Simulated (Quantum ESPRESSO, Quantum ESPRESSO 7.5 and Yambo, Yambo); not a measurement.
**A GW chain in Yambo: Te2W (2H monolayer)**

Wanted: ground state, empty states, screening and self-energy for Te2W (2H monolayer).

Main program and level: Quantum ESPRESSO 7.5 and Yambo 5.3.0; PBE and many-body steps on it, plane waves.

### Step 1. The starting structure

The cell holds 3 atoms: 1 W and 2 Te. Cell: a = 3.563 Å, b = 3.563 Å, c = 17.000 Å, α = 90.0°, β = 90.0°, γ = 120.0°. Vacuum lies along c.

Coordinates:

```cif
data_structure
_symmetry_space_group_name_H-M 'P 1'
_symmetry_Int_Tables_number 1
_cell_length_a 3.5632
_cell_length_b 3.5632
_cell_length_c 17.0000
_cell_angle_alpha 90.000
_cell_angle_beta 90.000
_cell_angle_gamma 120.000
_cell_volume 186.92
loop_
_atom_site_label
_atom_site_type_symbol
_atom_site_fract_x
_atom_site_fract_y
_atom_site_fract_z
_atom_site_occupancy
W1 W 0.33333 0.66667 0.50000 1
Te2 Te 0.66667 0.33333 0.60682 1
Te3 Te 0.66667 0.33333 0.39318 1
```

The structure was relaxed with PBE. The runs that relaxed it are not among those shown. Spin-orbit coupling is left out unless a step names it.

### Step 2. Ground state

This step: Quantum ESPRESSO 7.5; DFT, PBE, plane waves, norm-conserving pseudopotentials.

The ground-state density comes first.

Contents of pw.in:

```
&control
  calculation = 'scf'
  prefix = 'x'
  outdir = 'o'
  pseudo_dir = 'pseudo'
/
&system
  ibrav = 0
  nat = 3
  ntyp = 2
  ecutwfc = 88.0
  nbnd = 36
  force_symmorphic = .true.
/
&electrons
  conv_thr = 1e-10
  electron_maxstep = 80
  mixing_beta = 0.5
/
ATOMIC_SPECIES
  W 183.84 W.upf
  Te 127.6 Te.upf
CELL_PARAMETERS angstrom
  3.5631802656 0.0000000001 0.0000000000
  -1.7815901329 3.0858046283 0.0000000000
  0.0000000000 0.0000000000 17.0000000000
ATOMIC_POSITIONS crystal
  W 0.3333333333 0.6666666667 0.5000000000
  Te 0.6666666667 0.3333333333 0.6068177058
  Te 0.6666666667 0.3333333333 0.3931822942
K_POINTS automatic
  12 12 1 0 0 0
```

Run with:

```bash
> OMP_NUM_THREADS=1 mpirun -n 4 pw.x -nk 4 -in pw.in > pw.out
```

Output:

```text
Program PWSCF v.7.5 starts

     This program is part of the open-source Quantum ESPRESSO suite
     for quantum simulation of materials; please cite
         "P. Giannozzi et al., J. Phys.:Condens. Matter 21 395502 (2009);
         "P. Giannozzi et al., J. Phys.:Condens. Matter 29 465901 (2017);
         "P. Giannozzi et al., J. Chem. Phys. 152 154105 (2020);
     in publications or presentations arising from this work. More details at
     Message from routine setup:
     using ibrav=0 with symmetry is DISCOURAGED, use correct ibrav instead

     G-vector sticks info

     bravais-lattice index     =            0
     lattice parameter (alat)  =       6.7334  a.u.
     unit-cell volume          =    1261.3969 (a.u.)^3
     number of atoms/cell      =            3
     number of atomic types    =            2
     number of electrons       =        62.00
     number of Kohn-Sham states=           36
     kinetic-energy cutoff     =      88.0000  Ry
     charge density cutoff     =     352.0000  Ry
     scf convergence threshold =      1.0E-10
     mixing beta               =       0.5000
     number of iterations used =            8  plain     mixing
     Exchange-correlation= PBE
                           (   1   4   3   4   0   0   0)

     celldm(1)=   6.733435  celldm(2)=   0.000000  celldm(3)=   0.000000
     celldm(4)=   0.000000  celldm(5)=   0.000000  celldm(6)=   0.000000

     crystal axes: (cart. coord. in units of alat)
               a(1) = (   1.000000   0.000000   0.000000 )
               a(2) = (  -0.500000   0.866025   0.000000 )
               a(3) = (   0.000000   0.000000   4.771019 )

     reciprocal axes: (cart. coord. in units 2 pi/alat)
               b(1) = (  1.000000  0.577350 -0.000000 )
               b(2) = ( -0.000000  1.154701  0.000000 )
               b(3) = (  0.000000 -0.000000  0.209599 )
     Pseudo is Norm-conserving + core correction, Zval = 14.0
     Generated using ONCVPSP code by D. R. Hamann
     Using radial grid of 1396 points,  8 beta functions with:
     Pseudo is Norm-conserving + core correction, Zval = 24.0
     Generated using ONCVPSP code by D. R. Hamann
     Using radial grid of 1294 points,  8 beta functions with:
     W                14.00   183.84000     W ( 1.00)
     Te               24.00   127.60000     Te( 1.00)

     12 Sym. Ops. (no inversion) found

   Cartesian axes

     site n.     atom                  positions (alat units)
         1        W      tau(   1) = (  -0.0000000   0.5773503   2.3855094  )
         2        Te     tau(   2) = (   0.5000000   0.2886751   2.8951387  )
         3        Te     tau(   3) = (   0.5000000   0.2886751   1.8758801  )

     number of k points=    19
                       cart. coord. in units 2pi/alat
        k(    1) = (   0.0000000   0.0000000   0.0000000), wk =   0.0138889
        k(    2) = (  -0.0000000   0.0962250   0.0000000), wk =   0.0833333
        k(    3) = (  -0.0000000   0.1924501   0.0000000), wk =   0.0833333
        k(    4) = (  -0.0000000   0.2886751   0.0000000), wk =   0.0833333
        k(    5) = (  -0.0000000   0.3849002   0.0000000), wk =   0.0833333
        k(    6) = (  -0.0000000   0.4811252   0.0000000), wk =   0.0833333
        k(    7) = (   0.0000000  -0.5773503   0.0000000), wk =   0.0416667
        k(    8) = (   0.0833333   0.1443376   0.0000000), wk =   0.0833333
        k(    9) = (   0.0833333   0.2405626   0.0000000), wk =   0.1666667
        k(   10) = (   0.0833333   0.3367877   0.0000000), wk =   0.1666667
     [... 7 further rows ...]
        k(   18) = (   0.2500000   0.5292377   0.0000000), wk =   0.1666667
        k(   19) = (   0.3333333   0.5773503   0.0000000), wk =   0.0277778

     Dense  grid:   140513 G-vectors     FFT dimensions: (  45,  45, 192)

     Initial potential from superposition of free atoms

     starting charge      61.9991, renormalised to      62.0000
     Starting wfcs are   36 randomized atomic wfcs

     per-process dynamical memory:   148.2 Mb

     Self-consistent Calculation

     iteration #  1     ecut=    88.00 Ry     beta= 0.50

     Threshold (ethr) on eigenvalues was too large:
     Diagonalizing with lowered threshold

     total energy              =   -1273.64508470 Ry
     estimated scf accuracy    <       0.14897015 Ry

     iteration #  2     ecut=    88.00 Ry     beta= 0.50

     total energy              =   -1273.62018998 Ry
     estimated scf accuracy    <       0.67919467 Ry

     iteration #  3     ecut=    88.00 Ry     beta= 0.50

     total energy              =   -1273.70665451 Ry
     estimated scf accuracy    <       0.00792650 Ry

     iteration #  4     ecut=    88.00 Ry     beta= 0.50

     total energy              =   -1273.70774838 Ry
     estimated scf accuracy    <       0.00071125 Ry

     iteration #  5     ecut=    88.00 Ry     beta= 0.50

     total energy              =   -1273.70782798 Ry
     estimated scf accuracy    <       0.00005605 Ry

     iteration #  6     ecut=    88.00 Ry     beta= 0.50

     total energy              =   -1273.70784182 Ry
     estimated scf accuracy    <       0.00001327 Ry

     iteration #  7     ecut=    88.00 Ry     beta= 0.50

     total energy              =   -1273.70784188 Ry
     estimated scf accuracy    <       0.00000180 Ry

     iteration #  8     ecut=    88.00 Ry     beta= 0.50

     total energy              =   -1273.70784274 Ry
     estimated scf accuracy    <       0.00000122 Ry

     iteration #  9     ecut=    88.00 Ry     beta= 0.50

     total energy              =   -1273.70784271 Ry
     estimated scf accuracy    <       0.00000023 Ry

     iteration # 10     ecut=    88.00 Ry     beta= 0.50

     total energy              =   -1273.70784278 Ry
     estimated scf accuracy    <          8.0E-09 Ry

     iteration # 11     ecut=    88.00 Ry     beta= 0.50

     total energy              =   -1273.70784278 Ry
     estimated scf accuracy    <          3.4E-09 Ry

     iteration # 12     ecut=    88.00 Ry     beta= 0.50

     End of self-consistent calculation

          k = 0.0000 0.0000 0.0000 ( 17489 PWs)   bands (ev):

  -156.3915-156.3915-106.4379-106.4379-106.4379-106.4379-106.3765-106.3764
   -71.1047 -35.2972 -35.2812 -35.2812 -33.7289 -33.7289 -33.7190 -33.7190
   -33.6732 -33.6732 -33.6637 -33.6623 -33.6623 -33.6554 -10.0617  -8.9131
    -2.6471   0.9335   1.0931   1.0931   1.9904   1.9904   2.3958   5.9124
     5.9124   6.1724   6.1724   6.7373

          k =-0.0000 0.0962 0.0000 ( 17521 PWs)   bands (ev):

  -156.3915-156.3915-106.4379-106.4379-106.4379-106.4379-106.3765-106.3764
   -71.1045 -35.2982 -35.2866 -35.2829 -33.7280 -33.7278 -33.7198 -33.7186
   -33.6736 -33.6723 -33.6649 -33.6617 -33.6613 -33.6546  -9.9629  -8.8489
    -2.5328   0.7856   0.8274   1.1736   1.8467   1.9988   2.3847   5.5687
     5.6073   5.9779   6.0294   6.9699

          k =-0.0000 0.1925 0.0000 ( 17517 PWs)   bands (ev):

  -156.3915-156.3915-106.4380-106.4380-106.4379-106.4379-106.3765-106.3764
   -71.1040 -35.3014 -35.3010 -35.2875 -33.7250 -33.7248 -33.7213 -33.7164
   -33.6737 -33.6693 -33.6678 -33.6604 -33.6586 -33.6529  -9.6759  -8.6631
    -2.2080   0.1391   0.4065   1.3993   1.5009   1.8387   2.2872   4.8484
     5.1751   5.5380   6.2869   7.2932

          k =-0.0000 0.2887 0.0000 ( 17561 PWs)   bands (ev):

     [... further k-points ...]

     highest occupied, lowest unoccupied level (ev):     2.9039    3.9555

!    total energy              =   -1273.70784278 Ry
     estimated scf accuracy    <          1.9E-11 Ry

     The total energy is the sum of the following terms:
     one-electron contribution =   -3679.23484253 Ry
     hartree contribution      =    1800.70479078 Ry
     xc contribution           =    -177.81942050 Ry
     ewald contribution        =     782.64162947 Ry

     convergence has been achieved in  12 iterations

     XML data file, charge density, pseudopotentials, collected wavefunctions

=------------------------------------------------------------------------------=
   JOB DONE.
=------------------------------------------------------------------------------=
```

The job ended after 1.9 min (4 MPI ranks of Intel Xeon Platinum 8259CL at 2.50GHz (Skylake/Cascade Lake), shared host; peak memory 0.93 GiB).

This step gave:

- total energy: -17329.6780 eV
- gap: 1.052 eV
- k of the valence top: 0.3333, 0.3333, 0
- k of the conduction bottom: 0.3333, 0.3333, 0
- least direct gap: 1.052 eV

The gap is direct, at (0.333, 0.333, 0.000).

### Step 3. Bands along the symmetry lines

The cheap functional maps the bands first; the places of the edges decide which points the dearer methods must see.

Contents of pw.in:

```
&control
  calculation = 'bands'
  prefix = 'x'
  outdir = 'o'
  pseudo_dir = 'pseudo'
/
&system
  ibrav = 0
  nat = 3
  ntyp = 2
  ecutwfc = 88.0
  nbnd = 37
  force_symmorphic = .true.
/
&electrons
  conv_thr = 1e-9
  electron_maxstep = 80
  diago_full_acc = .true.
  diago_thr_init = 5e-6
/
ATOMIC_SPECIES
  W 183.84 W.upf
  Te 127.6 Te.upf
CELL_PARAMETERS angstrom
  3.5631802656 0.0000000001 0.0000000000
  -1.7815901329 3.0858046283 0.0000000000
  0.0000000000 0.0000000000 17.0000000000
ATOMIC_POSITIONS crystal
  W 0.3333333333 0.6666666667 0.5000000000
  Te 0.6666666667 0.3333333333 0.6068177058
  Te 0.6666666667 0.3333333333 0.3931822942
K_POINTS crystal
  25
  0.00000000 0.00000000 0.00000000 1
  0.06250000 0.00000000 0.00000000 1
  0.12500000 0.00000000 0.00000000 1
  0.18750000 0.00000000 0.00000000 1
  0.25000000 0.00000000 0.00000000 1
  0.31250000 0.00000000 0.00000000 1
  0.37500000 0.00000000 0.00000000 1
  0.43750000 0.00000000 0.00000000 1
  0.50000000 0.00000000 0.00000000 1
  0.47916667 0.04166667 0.00000000 1
  0.45833333 0.08333333 0.00000000 1
  0.43750000 0.12500000 0.00000000 1
  0.41666666 0.16666666 0.00000000 1
  0.39583333 0.20833333 0.00000000 1
  0.37500000 0.25000000 0.00000000 1
  0.35416666 0.29166666 0.00000000 1
  0.33333333 0.33333333 0.00000000 1
  0.29166666 0.29166666 0.00000000 1
  0.25000000 0.25000000 0.00000000 1
  0.20833333 0.20833333 0.00000000 1
  0.16666666 0.16666666 0.00000000 1
  0.12500000 0.12500000 0.00000000 1
  0.08333333 0.08333333 0.00000000 1
  0.04166667 0.04166667 0.00000000 1
  0.00000000 0.00000000 0.00000000 1
```

Output:

```text
[banner, memory and clock lines left out]
Program PWSCF v.7.5 starts

     Atomic positions and unit cell read from directory:
     o/x.save/

     Message from routine setup:
     using ibrav=0 with symmetry is DISCOURAGED, use correct ibrav instead

     G-vector sticks info

     bravais-lattice index     =            0
     lattice parameter (alat)  =       6.7334  a.u.
     unit-cell volume          =    1261.3969 (a.u.)^3
     number of atoms/cell      =            3
     number of atomic types    =            2
     number of electrons       =        62.00
     number of Kohn-Sham states=           37
     kinetic-energy cutoff     =      88.0000  Ry
     charge density cutoff     =     352.0000  Ry
     Exchange-correlation= PBE
                           (   1   4   3   4   0   0   0)

     celldm(1)=   6.733435  celldm(2)=   0.000000  celldm(3)=   0.000000
     celldm(4)=   0.000000  celldm(5)=   0.000000  celldm(6)=   0.000000

     crystal axes: (cart. coord. in units of alat)
               a(1) = (   1.000000   0.000000   0.000000 )
               a(2) = (  -0.500000   0.866025   0.000000 )
               a(3) = (   0.000000   0.000000   4.771019 )

     reciprocal axes: (cart. coord. in units 2 pi/alat)
               b(1) = (  1.000000  0.577350 -0.000000 )
               b(2) = ( -0.000000  1.154701  0.000000 )
               b(3) = (  0.000000 -0.000000  0.209599 )
     Pseudo is Norm-conserving + core correction, Zval = 14.0
     Generated using ONCVPSP code by D. R. Hamann
     Using radial grid of 1396 points,  8 beta functions with:
     Pseudo is Norm-conserving + core correction, Zval = 24.0
     Generated using ONCVPSP code by D. R. Hamann
     Using radial grid of 1294 points,  8 beta functions with:
     W                14.00   183.84000     W ( 1.00)
     Te               24.00   127.60000     Te( 1.00)

     12 Sym. Ops. (no inversion) found

   Cartesian axes

     site n.     atom                  positions (alat units)
         1        W      tau(   1) = (  -0.0000000   0.5773503   2.3855094  )
         2        Te     tau(   2) = (   0.5000000   0.2886751   2.8951387  )
         3        Te     tau(   3) = (   0.5000000   0.2886751   1.8758801  )

     number of k points=    25
                       cart. coord. in units 2pi/alat
        k(    1) = (   0.0000000   0.0000000   0.0000000), wk =   0.0800000
        k(    2) = (   0.0625000   0.0360844   0.0000000), wk =   0.0800000
        k(    3) = (   0.1250000   0.0721688   0.0000000), wk =   0.0800000
[...]
[... 13 further rows ...]
        k(   24) = (   0.0416667   0.0721688   0.0000000), wk =   0.0800000
        k(   25) = (   0.0000000   0.0000000   0.0000000), wk =   0.0800000

     Dense  grid:   140513 G-vectors     FFT dimensions: (  45,  45, 192)

     The potential is recalculated from file :
     o/x.save/charge-density

     Starting wfcs are   36 randomized atomic wfcs +    1 random wfcs

     Band Structure Calculation

     End of band structure calculation

          k = 0.0000 0.0000 0.0000 ( 17489 PWs)   bands (ev):

  -156.3915-156.3915-106.4379-106.4379-106.4379-106.4379-106.3765-106.3764
   -71.1047 -35.2972 -35.2812 -35.2812 -33.7289 -33.7289 -33.7190 -33.7190
   -33.6732 -33.6732 -33.6637 -33.6623 -33.6623 -33.6554 -10.0617  -8.9131
    -2.6471   0.9335   1.0931   1.0931   1.9904   1.9904   2.3958   5.9124
     5.9124   6.1724   6.1724   6.7373   7.3543

          k = 0.0625 0.0361 0.0000 ( 17517 PWs)   bands (ev):

  -156.3915-156.3915-106.4379-106.4379-106.4379-106.4379-106.3765-106.3764
[...]
5.8064   5.9806   6.0592   6.8974   7.4234

          k = 0.1250 0.0722 0.0000 ( 17521 PWs)   bands (ev):

  -156.3915-156.3915-106.4380-106.4380-106.4379-106.4379-106.3765-106.3764
[...]
5.3226   5.7728   6.1512   7.1218   7.6194

[...]
k = 0.0417 0.0722 0.0000 ( 17518 PWs)   bands (ev):

  -156.3915-156.3915-106.4379-106.4379-106.4379-106.4379-106.3765-106.3764
[...]
5.7207   6.0028   6.0158   6.9324   7.4460

          k = 0.0000 0.0000 0.0000 ( 17489 PWs)   bands (ev):

  -156.3915-156.3915-106.4379-106.4379-106.4379-106.4379-106.3765-106.3764
[...]
-33.6732 -33.6732 -33.6637 -33.6623 -33.6623 -33.6554 -10.0617  -8.9131
    -2.6471   0.9335   1.0931   1.0931   1.9904   1.9904   2.3958   5.9124
     5.9124   6.1724   6.1724   6.7373   7.3543

     XML data file, pseudopotentials, collected wavefunctions
```

Elapsed: 32 s, on 4 MPI ranks; peak memory 0.67 GiB.

This step gave:

| Quantity | Value |
| --- | --- |
| gap | 1.052 eV |
| k of the valence top | 0.3333, 0.3333, 0 |
| k of the conduction bottom | 0.3333, 0.3333, 0 |
| least direct gap | 1.052 eV |

The gap is 1.052 eV, as in the run before at this level.

Electronic bands along the path, in eV, zero at the top of the highest filled band:

| point | band 28 | band 29 | band 30 | band 31 | band 32 | band 33 | band 34 | band 35 |
| --- | --- | --- | --- | --- | --- | --- | --- | --- |
| Γ | -1.81 | -0.91 | -0.91 | -0.51 | 3.01 | 3.01 | 3.27 | 3.27 |
| halfway | -1.80 | -1.41 | -1.18 | -0.89 | 1.58 | 2.18 | 2.37 | 3.63 |
| M | -2.44 | -1.81 | -0.97 | -0.56 | 1.70 | 2.02 | 2.88 | 3.39 |
| halfway | -2.87 | -2.46 | -1.80 | -0.31 | 1.55 | 2.25 | 2.61 | 3.54 |
| K | -3.20 | -3.17 | -1.89 | 0.00 | 1.05 | 2.07 | 2.79 | 4.20 |
| halfway | -2.64 | -1.71 | -1.08 | -0.63 | 1.34 | 1.94 | 2.13 | 3.65 |
| Γ | -1.81 | -0.91 | -0.91 | -0.51 | 3.01 | 3.01 | 3.27 | 3.27 |

(Continued in part 2 of 3.)

[Paths, hosts, dates, memory and timing lines, banners, echoed tables and standing remarks are left out of the program output.]

[Logs are printed without paths, hosts, clocks, repeated set-up lines and the standing remarks that a program may print on its own settings, such as how far it seeks lower states.]

[Runs of the session that timed out or met a known fault of the program may be left out.]

[Hosts, paths, dates, database ids (printed as entryN), source tags and the programs' standing remarks are cut or masked in the printed files.]
